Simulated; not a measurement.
# Zr2Fe (I4/mcm): electron–phonon coupling and resistivity, part 2 of 3

Aim: how strongly do electrons couple to phonons in Zr2Fe (I4/mcm), and what resistivity does that give?

DFT PBEsol, scalar-relativistic, plane waves, PAW; PAW set soft_1.

So far. Step 2 (Relaxation): The largest force is now 1.5e-5 eV/Å and the largest stress component 0.011 GPa. Step 3 (Relaxing tightly for phonons): The largest force is now 5.1e-6 eV/Å and the largest stress component 0.0023 GPa, small enough for phonons. The relaxed cell has a = 6.181, c = 5.644 Å (conventional setting).

## 4. Lattice stability: q 2×2×2, k 4×4×4

Before any scattering is computed, the phonons show whether the structure is a minimum.

File input.yaml:

```yaml
crystal:
  lattice:
    - [-3.0904594905, 3.0904594905, 2.822095778]
    - [3.0904594905, -3.0904594905, 2.822095778]
    - [3.0904594905, 3.0904594905, -2.822095778]
  atoms:
    - { symbol: Zr, position: [0.6793906651, 0.1793906651, 0.8587813301] }
    - { symbol: Zr, position: [0.1793906651, 0.3206093349, 0.5] }
    - { symbol: Zr, position: [0.3206093349, 0.8206093349, 0.1412186699] }
    - { symbol: Zr, position: [0.8206093349, 0.6793906651, 0.5] }
    - { symbol: Fe, position: [0.25, 0.25, 0.0] }
    - { symbol: Fe, position: [0.75, 0.75, 0.0] }
kpoints:
  mp_grid: { grid: [4, 4, 4] }
hamiltonian:
  xc: pbesol
  pseudopotentials: { kind: paw, paw: { folder: soft_1 }, xc_functional: pbe }
scf:
  occupations: { method: methfessel_paxton, width: 0.2 }
output:
  eigenvalues: true
phonons:
  method: dfpt
  qmesh: [2, 2, 2]
  temperatures: { t_max: 1000, t_step: 50 }
  qpath:
    path:
      - [[0.0, 0.0, 0.0], [0.0, 0.0, 0.5], [-0.5, 0.5, 0.5], [0.0, 0.0, 0.0], [0.45846704, 0.45846704, -0.45846704]]
      - [[-0.45846704, 0.54153296, 0.45846704], [-0.5, 0.5, 0.5]]
      - [[0.0, 0.0, 0.5], [0.25, 0.25, 0.25], [0.0, 0.5, 0.0], [0.0, 0.0, 0.0]]
    npoints: 10
```

On the command line:

```sh
> dft run input.yaml --threads 8 --pin off --max-ram 20480MiB --backend cpu --events-out ev --progress --plain --runs-dir out
```

Numbers of over 12 decimals in the logs are rounded to 6 here.

The program printed:

```text
Warning: phonons: the dynamical matrix that this run interpolates holds no multipole term above the dipole-dipole one, and a site of this crystal is no centre of inversion, so its interpolated transverse optical and acoustic branches and sound speeds can stay off near Gamma, and the density of states and the thermodynamics with them. What a run solves at a wave vector of phonons.qpoints, Gamma apart, where the deck admits one, is free of this, and under fd what a larger phonons.supercell samples
[...]
Crystal: 6 atoms, lattice volume = 107.815 Å³
Basis set: ecut = 420 eV, 2105 PW (Γ), exchange–correlation on 72×72×72 points (8 copies of the dense FFT grid, shifted against one another)
Bands: 48, of which v1, the nominal top of the filled ones, is band 40 counted from 1 (39 counted from 0)
Symmetry: 16 space group operations
k-points: 13 of 64
[...]
SCF iter   1: F=—  HF=-25415.340007 eV  |F-HF|=—  |Δ(HF+E_count)|=         —  Δρ=1.42e-1  dr2=1.78e1  ethr=3.10e-3  ⟨swp⟩=4.6  Hψ=2013  notcnv=0
[...]
SCF iter  12: F=-25413.430878 eV  HF=-25413.430878 eV  |F-HF|=3.64e-12  |Δ(HF+E_count)|=    0.00e0  S|Δr|=    0.00e0  Δρ=2.20e-8  dr2=5.50e-13  ethr=1.00e-12  ⟨swp⟩=7.6  Hψ=2635  notcnv=0
SCF 1 converged in 12 iterations: F = -25413.430878 eV  dr2 = 5.50e-13
[...]
SCF iter   4: F=-25413.430878 eV  HF=-25413.430878 eV  |F-HF|=7.28e-12  |Δ(HF+E_count)|=  7.28e-12  S|Δr|=    0.00e0  Δρ=9.48e-8  dr2=9.33e-12  ethr=1.00e-12  ⟨swp⟩=1.5  Hψ=1327  notcnv=0
SCF 2 converged in 4 iterations: F = -25413.430878 eV  dr2 = 9.33e-12
phonons: the bands overlap, so this run is a metal and interpolates without the dipole-dipole term. If the crystal is really an insulator or semiconductor, its LO-TO splitting is missing
NSCF: frozen V_eff on 13 k-points
[...]
DFPT response loops at q = (0, 0, 0) (fractional): preconditioner auto → Kerker (q_TF=auto, 2.596 Å⁻¹) (partly filled bands, converged f_vac=0.000); β = 1.00, the filter's whole step (`scf.mixing.beta` (0.50) is not read by the response loops under this deck's `scf.mixing.preconditioner`; to damp them name `kerker` or `kerker_dos`, under which they read `scf.mixing.beta`, and type it under 1.00, their step now; both keys bind the ground state too); Broyden in place of MSR1
[...]
SCF converged after 12 iterations
Stability not checked: this state was not tested for a lower state beside it, because cold or Methfessel-Paxton smearing, or corrected tetrahedra, fill the levels in a way that the test cannot read (fill_not_monotonic; see scf.lower_state_search)
Free energy (F): -25413.430878 eV
[...]
Internal energy: -25413.450971 eV  (E = F + TS)
E sigma→0 (E₀):  -25413.435901 eV
Entropy (-TS):   0.020093 eV (3.349 meV/atom)
Fermi energy:    15.708781 eV
[...]
--- Band table (eV; the first three rows and the last of 13) ---
  k-point 0: bands = [... 36 lower, 15.4150, 15.4150, 15.8507, 16.5942, 16.5942, 16.7227, 16.7850, 16.7971, ... 4 higher]
  k-point 1: bands = [... 36 lower, 15.1392, 15.3838, 15.5969, 15.9504, 16.0831, 16.1720, 16.4017, 16.5016, ... 4 higher]
  k-point 2: bands = [... 36 lower, 14.9111, 15.0664, 15.1363, 15.6225, 16.1668, 16.1906, 16.3997, 16.4336, ... 4 higher]
  k-point 12: bands = [... 36 lower, 14.3261, 14.8637, 15.0830, 15.7477, 15.7477, 16.0177, 16.1110, 17.0631, ... 4 higher]
--- Phonons (Γ-DFPT): 4 representative perturbations + reference (Σ response iterations 12) ---
  ASR residual: 2.081e-5 → 0.000e0 eV/Å²; symmetrization residual: 1.994e-6 eV/Å²
  ASR residual per site (eV/Å²): 1.98e-5 1.98e-5 1.98e-5 1.98e-5 2.08e-5 2.08e-5
  Γ frequencies (cm⁻¹): 0.00 0.00 0.00 80.13 122.03 128.43 128.43 161.86 171.37 184.04 184.04 185.08 185.84 185.84 198.34 198.34 199.10 259.59
--- Phonons (arbitrary-q DFPT): 4 irreducible q on the 2×2×2 mesh ---
  q = [0.0000, 0.0000, 0.0000] (star 1, of the zone-centre solve; hermiticity 4.58e-7, symmetrization 5.51e-13): -0.00 -0.00 0.00 80.13 122.03 128.43 128.43 161.86 171.37 184.04 184.04 185.08 185.84 185.84 198.34 198.34 199.10 259.59
  q = [0.0000, 0.0000, -0.5000] (star 2, 6 solved perturbations in 126 linear systems a pass and spin channel, the states on 36 of 64 k-point pairs; hermiticity 1.81e-5, symmetrization 5.91e-6): 66.48 68.88 84.85 93.89 118.80 125.32 142.50 157.61 168.23 175.57 181.41 185.57 187.48 192.52 192.91 193.47 208.21 251.06
[...]
sum rule: each row above includes the acoustic sum rule's correction from the zone centre's row sums; it moved no ω² by more than (0.32 cm⁻¹)²
  mesh force constants: q→R imaginary residual 1.10e-17; ASR residual 2.081e-5 → 0.000e0 eV/Å²; symmetrization residual 6.217e-15 eV/Å²
  interpolated dispersion: 83 rows × 18 modes
  density of states and harmonic sums: on the 16×16×14 q-mesh, interpolated from the force constants of a 2×2×2 supercell (no non-analytic term)
  largest difference from the sums on the solved wave vectors: F 9.13e-2 eV, S 1.24e-4 and C_V 3.22e-5 eV/K
  zero-point energy: 0.176598 eV/cell   skipped modes (ω ≤ 0): 3   left out of the sums: 4.65e-5 of the cell's modes: C_V's classical limit lies that fraction below 3 k_B per atom; for a crystal, a wire or a layer, F and S can be off by more, and a phonons.interpolated_qmesh denser along its periods is the remedy for the sampling
```

The job ended after 61 s (8 threads of Arm Neoverse V1, shared host; peak memory 1.1 GiB; 7.3 min of CPU time).

Numbers from this step:

```
zero point energy                                                              : 0.1766 eV/cell
share of imaginary modes in the plain interpolation between solved wavevectors : 0
highest frequency, solved or plainly interpolated                              : 259.6 cm⁻¹
Debye temperature (second moment)                                              : 307 K
```

Solved on the 2×2×2 mesh alone; all other wavevectors are interpolated. Phonon branches along the path, in cm⁻¹:

```tsv
point	branch 1	branch 2	branch 3	branch 4	branch 15	branch 16	branch 17	branch 18
Γ	0	0	0	80	198	198	199	260
halfway	38	42	96	103	197	199	203	255
X	66	69	85	94	193	194	208	251
halfway	79	90	96	102	197	203	208	250
M	78	97	97	102	200	208	213	248
halfway	58	67	104	106	195	203	206	252
Γ	0	0	0	80	198	198	199	260
halfway	51	51	80	122	204	204	222	226
Z	78	93	93	106	200	206	213	248
jump to Z0	78	93	93	106	200	206	213	248
halfway	78	96	96	103	200	207	213	248
M	78	97	97	102	200	208	213	248
jump to X	66	69	85	94	193	194	208	251
halfway	84	92	93	110	196	200	201	245
P	105	105	110	110	203	203	220	220
halfway	91	91	119	119	203	203	221	221
N	85	85	112	112	203	203	221	221
halfway	45	57	88	98	196	200	204	248
Γ	0	0	0	80	198	198	199	260
```

Among the solved wavevectors the lowest mode, translations apart, is 66.5 cm⁻¹, so these are real on this k mesh.

## 5. Coupling and resistivity: q 2×2×2, k 4×4×4, scattering 8×8×8

The cheapest meshes give a first estimate and the cost of a run.

input.yaml: that of step 4 with these lines changed.

```diff
@@ -31 +31,6 @@
     npoints: 10
+  electrical_resistivity:
+    mesh: [8, 8, 8]
+    temperatures: [20.0, 50.0, 80.0, 100.0, 150.0, 200.0, 273.0, 300.0, 400.0, 500.0, 600.0, 800.0]
+  superconductivity: { mesh: [8, 8, 8], eliashberg_equations: false }
+  electron_occupations: "off"
```

The program printed:

```text
[...]
Crystal: 6 atoms, lattice volume = 107.815 Å³
Basis set: ecut = 420 eV, 2105 PW (Γ), exchange–correlation on 72×72×72 points (8 copies of the dense FFT grid, shifted against one another)
Bands: 48, of which v1, the nominal top of the filled ones, is band 40 counted from 1 (39 counted from 0)
Symmetry: 16 space group operations
k-points: 13 of 64
[...]
SCF iter   1: F=—  HF=-25415.340007 eV  |F-HF|=—  |Δ(HF+E_count)|=         —  Δρ=1.42e-1  dr2=1.78e1  ethr=3.10e-3  ⟨swp⟩=4.6  Hψ=2013  notcnv=0
[...]
SCF iter  12: F=-25413.430878 eV  HF=-25413.430878 eV  |F-HF|=3.64e-12  |Δ(HF+E_count)|=    0.00e0  S|Δr|=    0.00e0  Δρ=2.20e-8  dr2=5.50e-13  ethr=1.00e-12  ⟨swp⟩=7.6  Hψ=2635  notcnv=0
SCF 1 converged in 12 iterations: F = -25413.430878 eV  dr2 = 5.50e-13
[...]
SCF iter   4: F=-25413.430878 eV  HF=-25413.430878 eV  |F-HF|=7.28e-12  |Δ(HF+E_count)|=  7.28e-12  S|Δr|=    0.00e0  Δρ=9.48e-8  dr2=9.33e-12  ethr=1.00e-12  ⟨swp⟩=1.5  Hψ=1327  notcnv=0
SCF 2 converged in 4 iterations: F = -25413.430878 eV  dr2 = 9.33e-12
[...]
SCF iter   1: F=—  HF=-25415.340007 eV  |F-HF|=—  |Δ(HF+E_count)|=         —  Δρ=1.42e-1  dr2=1.78e1  ethr=3.10e-3  ⟨swp⟩=4.6  Hψ=2013  notcnv=0
[...]
SCF iter  12: F=-25413.430878 eV  HF=-25413.430878 eV  |F-HF|=3.64e-12  |Δ(HF+E_count)|=    0.00e0  S|Δr|=    0.00e0  Δρ=2.23e-8  dr2=5.55e-13  ethr=1.00e-12  ⟨swp⟩=2.7  Hψ=1259  notcnv=0
SCF 3 converged in 12 iterations: F = -25413.430878 eV  dr2 = 5.55e-13
[...]
SCF converged after 12 iterations
[...]
Free energy (F): -25413.430878 eV
[...]
Internal energy: -25413.450971 eV  (E = F + TS)
E sigma→0 (E₀):  -25413.435901 eV
Entropy (-TS):   0.020093 eV (3.349 meV/atom)
Fermi energy:    15.708781 eV
[...]
--- Band table (eV; the first three rows and the last of 13) ---
  k-point 0: bands = [... 36 lower, 15.4150, 15.4150, 15.8507, 16.5942, 16.5942, 16.7227, 16.7850, 16.7971, ... 4 higher]
  k-point 1: bands = [... 36 lower, 15.1392, 15.3838, 15.5969, 15.9504, 16.0831, 16.1720, 16.4017, 16.5016, ... 4 higher]
  k-point 2: bands = [... 36 lower, 14.9111, 15.0664, 15.1363, 15.6225, 16.1668, 16.1906, 16.3997, 16.4336, ... 4 higher]
  k-point 12: bands = [... 36 lower, 14.3261, 14.8637, 15.0830, 15.7477, 15.7477, 16.0177, 16.1110, 17.0631, ... 4 higher]
[...]
ASR residual: 1.315e-5 → 0.000e0 eV/Å²; symmetrization residual: 8.909e-8 eV/Å²
  ASR residual per site (eV/Å²): 5.11e-6 5.11e-6 5.11e-6 5.11e-6 1.31e-5 1.31e-5
[...]
--- Phonons (arbitrary-q DFPT): 4 irreducible q on the 2×2×2 mesh ---
[...]
interpolated dispersion: 83 rows × 18 modes
[...]
--- Electrical resistivity: potentials and phonons of a 2×2×2 supercell ---
  scattering by harmonic phonons alone, with no dipole-dipole term; scattering by other electrons, impurities, surfaces and spin disorder is left out, and so is spin–orbit coupling
  the resistivity is that of a variational response, whose dependence on the energy is improved iteratively
  at the Fermi level of each mesh (of a tensor a third of its trace):
           mesh   spin    states/(eV spin)  plasma energy (eV)         λ      λ_tr    ħω_log (meV)
          8×8×8                     2.6100              3.7163    0.4894    0.4755          16.067
          4×4×4                     2.5280              3.1151    0.4925    0.4568          15.824
  resistivity on the deck's mesh, µΩ·cm:
     T (K)       trace/3  mesh converged            xx            yy            zz    lowest order   relaxation time
     20.00     7.5604e-2              no     6.5106e-2     6.5106e-2     9.6600e-2       1.2340e-1         8.4055e-2
     50.00      2.0549e0              no      1.7466e0      1.7466e0      2.6715e0        2.5548e0          2.1161e0
     80.00      6.3382e0              no      5.4042e0      5.4042e0      8.2061e0        7.0537e0          6.5035e0
    100.00      9.6422e0              no      8.2250e0      8.2250e0      1.2477e1        1.0357e1          9.8930e0
    150.00      1.7915e1              no      1.5272e1      1.5272e1      2.3200e1        1.8587e1          1.8377e1
    200.00      2.5829e1              no      2.2000e1      2.2000e1      3.3489e1        2.6553e1          2.6486e1
    273.00      3.6932e1              no      3.1442e1      3.1442e1      4.7912e1        3.7869e1          3.7858e1
    300.00      4.0966e1              no      3.4881e1      3.4881e1      5.3136e1        4.2013e1          4.1988e1
    400.00      5.5757e1              no      4.7564e1      4.7564e1      7.2143e1        5.7349e1          5.7139e1
    500.00      7.0585e1              no      6.0432e1      6.0432e1      9.0890e1        7.2933e1          7.2311e1
    600.00      8.5636e1              no      7.3670e1      7.3670e1      1.0957e2        8.8915e1          8.7719e1
    800.00      1.1669e2              no      1.0150e2      1.0150e2      1.4706e2        1.2215e2          1.1945e2
  mean free path at 20 K (of a tensor a third of its trace): 2415 nm by what each carries, 1781 by the Fermi surface alone
[...]
Hall coefficient in a weak field at 400 K (a third of the trace): 2.545e-10 m³/C (as a tensor it moves by 47.4 % between the two finest meshes); by each state's relaxation time: 2.563e-10 m³/C; by a constant relaxation time: 2.587e-10 m³/C
[...]
the resistivity times a path that all electrons share, by the Fermi surface of the deck's mesh alone (a third of the trace): 1.318e-15 Ω·m²
  not converged in the mesh (λ_tr; the resistivity at 20 K by 23.37 %; the resistivity at 50 K by 47.03 %; the resistivity at 80 K by 51.90 %; the resistivity at 100 K by 53.41 %; the resistivity at 150 K by 53.43 %; the resistivity at 200 K by 52.04 %; the resistivity at 273 K by 48.86 %; the resistivity at 300 K by 47.96 %; the resistivity at 400 K by 44.09 %; the resistivity at 500 K by 40.48 %; the resistivity at [...]
  vibrations of 8 cells: unjudged by the run; compare a larger repeat
  the changes of the potential over all sites missed a rigid shift's by 0.00 % (the site terms' by 0.01 %)
  between the force constants' wavevectors the phonons are obtained by Fourier interpolation alone: phonons.electron_occupations is off
--- Superconductivity: potentials and phonons of a 2×2×2 supercell ---
  pairing by harmonic phonons, in the closed forms alone; spin fluctuations are left out, and so is spin–orbit coupling
           mesh         λ    ħω_log (meV)  μ* declared at (meV)
          8×8×8    0.4894          16.067               18.512
          4×4×4    0.4925          15.824               18.233
  λ by the species' shares of the modes' patterns: Zr 0.3456, Fe 0.1437
  transition temperature on the deck's mesh (K), isotropic and anisotropic, restricted to the Fermi surface (FSR) and over the full bandwidth (FBW), and the last with the density of states resolved in a narrower window:
        μ*   McMillan   Allen–Dynes      iso. FSR      iso. FBW    aniso. FSR    aniso. FBW  narrow window
      0.08      2.783         2.847             -             -             -             -              -
      0.10      2.078         2.122             -             -             -             -              -
      0.12      1.482         1.511             -             -             -             -              -
      0.13      1.227         1.249             -             -             -             -              -
      0.14      0.999         1.016             -             -             -             -              -
      0.16      0.625         0.635             -             -             -             -              -
      0.20      0.178         0.180             -             -             -             -              -
  not judged without the Eliashberg equations: between neighbouring meshes, the two finest first, λ moves by 0.65 %
  vibrations of 8 cells: unjudged by the run; compare a larger repeat
[...]
```

Elapsed: 2.4 min, on 8 threads; peak memory 1.4 GiB; 17 min of CPU time.

Numbers from this step:

* resistivity at 300 K: 40.97 μΩ cm, mean of the axes
* coupling constant λ: 0.4894
* density of states at the Fermi level: 2.61 states/eV a spin and cell
* log mean phonon energy ħω_log: 16.07 meV
* transport coupling constant λ_tr: 0.4645, 0.4645, 0.4974 (xx, yy, zz)
* Drude plasma energy: 3.911, 3.911, 3.292 eV (xx, yy, zz)
* resistivity times mean free path: 12.48, 12.48, 14.58 × 10⁻¹⁶ Ω m² (xx, yy, zz)
* second-moment phonon energy ħω₂: 18.51 meV

The Eliashberg function α²F has structure finer than the step of the table below, so its rows give means over 1 meV, whole bins alone (the curve runs from 0.126 to 32.1 meV). Peaks (meV: height): α²F 10.2: 0.265, 15.5: 0.264, 21.2: 0.207, 23.3: 0.791, 25.3: 0.43, 30.8: 0.216; α²F tr 12.7: 0.246, 15.5: 0.262, 21.0: 0.204, 23.3: 0.773, 25.3: 0.435, 30.8: 0.174.

The Eliashberg function α²F by phonon energy; means over each step:

```tsv
phonon energy (meV)	α²F	α²F tr
1	2.4e-5	5.8e-6
2	3.5e-4	2.3e-4
3	0.00218	0.00142
4	0.00494	0.00369
5	0.00903	0.00742
6	0.0150	0.0134
7	0.0233	0.0221
8	0.0376	0.0364
9	0.0639	0.0637
10	0.180	0.161
11	0.196	0.181
12	0.160	0.165
13	0.160	0.176
14	0.133	0.147
15	0.180	0.185
16	0.220	0.220
17	0.160	0.163
18	0.161	0.161
19	0.111	0.109
20	0.128	0.127
21	0.173	0.169
22	0.237	0.230
23	0.648	0.615
24	0.458	0.446
25	0.364	0.348
26	0.111	0.103
27	0.0269	0.0212
28	0.0383	0.0261
29	0.0527	0.0411
30	0.0701	0.0653
31	0.129	0.112
```

Resistivity, by row:

```tsv
T (K)	ρ_xx (μΩ cm)	ρ_yy	ρ_zz	ρ by Ziman's lowest order, mean	ρ by relaxation times, mean	within 2 % of the coarser mesh
20	0.06511	0.06511	0.0966	0.1234	0.08405	no
50	1.747	1.747	2.671	2.555	2.116	no
80	5.404	5.404	8.206	7.054	6.504	no
100	8.225	8.225	12.48	10.36	9.893	no
150	15.27	15.27	23.2	18.59	18.38	no
200	22	22	33.49	26.55	26.49	no
273	31.44	31.44	47.91	37.87	37.86	no
300	34.88	34.88	53.14	42.01	41.99	no
400	47.56	47.56	72.14	57.35	57.14	no
500	60.43	60.43	90.89	72.93	72.31	no
600	73.67	73.67	109.6	88.92	87.72	no
800	101.5	101.5	147.1	122.2	119.4	no
```

By its own test the run is not converged in the mesh. λ = 0.489 and 41.0 μΩ cm at 300 K. The run's own test puts 48 % between its two finest meshes on the component of the resistivity at 300 K that moves most, so it is not converged.

## 6. Electron–phonon run: q 2×2×2, k 6×6×6, scattering 8×8×8

The next rung changes the k mesh of the density and its response; the phonon self-energy between the q points, now taken in.

input.yaml: that of step 5 with these lines changed.

```diff
@@ -13,3 +13,3 @@
 kpoints:
-  mp_grid: { grid: [4, 4, 4] }
+  mp_grid: { grid: [6, 6, 6] }
 hamiltonian:
@@ -34,3 +34,2 @@
     temperatures: [20.0, 50.0, 80.0, 100.0, 150.0, 200.0, 273.0, 300.0, 400.0, 500.0, 600.0, 800.0]
-  superconductivity: { mesh: [8, 8, 8], eliashberg_equations: false }
-  electron_occupations: "off"
+  superconductivity: { mesh: [8, 8, 8] }
```

The program printed:

```text
[...]
Crystal: 6 atoms, lattice volume = 107.815 Å³
Basis set: ecut = 420 eV, 2105 PW (Γ), exchange–correlation on 72×72×72 points (8 copies of the dense FFT grid, shifted against one another)
Bands: 48, of which v1, the nominal top of the filled ones, is band 40 counted from 1 (39 counted from 0)
Symmetry: 16 space group operations
k-points: 30 of 216
[...]
gaps at the Fermi level over the full bandwidth under μ* = 0.1, 0.689 K: 0.258 to 0.626 meV
[...]
not converged in the mesh (the transition temperature): between neighbouring meshes, the two finest first, λ moves by 1.65 % and the anisotropic transition temperature over the full bandwidth at μ* = 0.13 by 57.48 %; converged means that the two finest part by at most 2.00 % and 5.00 %
  vibrations of 8 cells: unjudged by the run; compare a larger repeat
[...]
[key lines of the parts left out:]
SCF converged after 11 iterations
Free energy (F): -25413.391945 eV
Fermi energy:    15.680002 eV
```

The job ended after 11 min (8 threads; peak memory 7.2 GiB).

Numbers from this step:

```
zero point energy                                 : 0.1710 eV/cell
highest frequency, solved or plainly interpolated : 253.8 cm⁻¹
Debye temperature (second moment)                 : 298 K
resistivity at 300 K                              : 44.55 μΩ cm, mean of the axes
coupling constant λ                               : 0.528
density of states at the Fermi level              : 2.599 states/eV a spin and cell
log mean phonon energy ħω_log                     : 15.25 meV
transport coupling constant λ_tr                  : 0.5016, 0.5016, 0.5349 (xx, yy, zz)
Drude plasma energy                               : 3.923, 3.923, 3.256 eV (xx, yy, zz)
resistivity times mean free path                  : 12.45, 12.45, 14.75 × 10⁻¹⁶ Ω m² (xx, yy, zz)
second-moment phonon energy ħω₂                   : 17.73 meV
```

By its own test the run is not converged in the mesh. λ = 0.528 and 44.5 μΩ cm at 300 K, against 0.489 and 41.0 in the run with q 2×2×2, k 4×4×4, scattering 8×8×8 (+7.9 % and +8.7 %). N(E_F) moves by -0.4 % and the coupling-weighted phonon energy by -4.2 %; λ goes as N/ω², which would give +8.6 % if the matrix elements stayed. The run's own test puts 48 % between its two finest meshes on the component of the resistivity at 300 K that moves most, more than that change; on the next coarser mesh the mean ρ changes by +7.3 % between the two runs, against +8.7 % on the finest.

[end of part 2 of 3]

[Logs are printed without paths, hosts, clocks, repeated set-up lines and the standing remarks that a program may print on its own settings, such as how far it seeks lower states.]

[Hosts, paths, dates, database ids (printed as entryN), source tags and the programs' standing remarks are cut or masked in the printed files.]
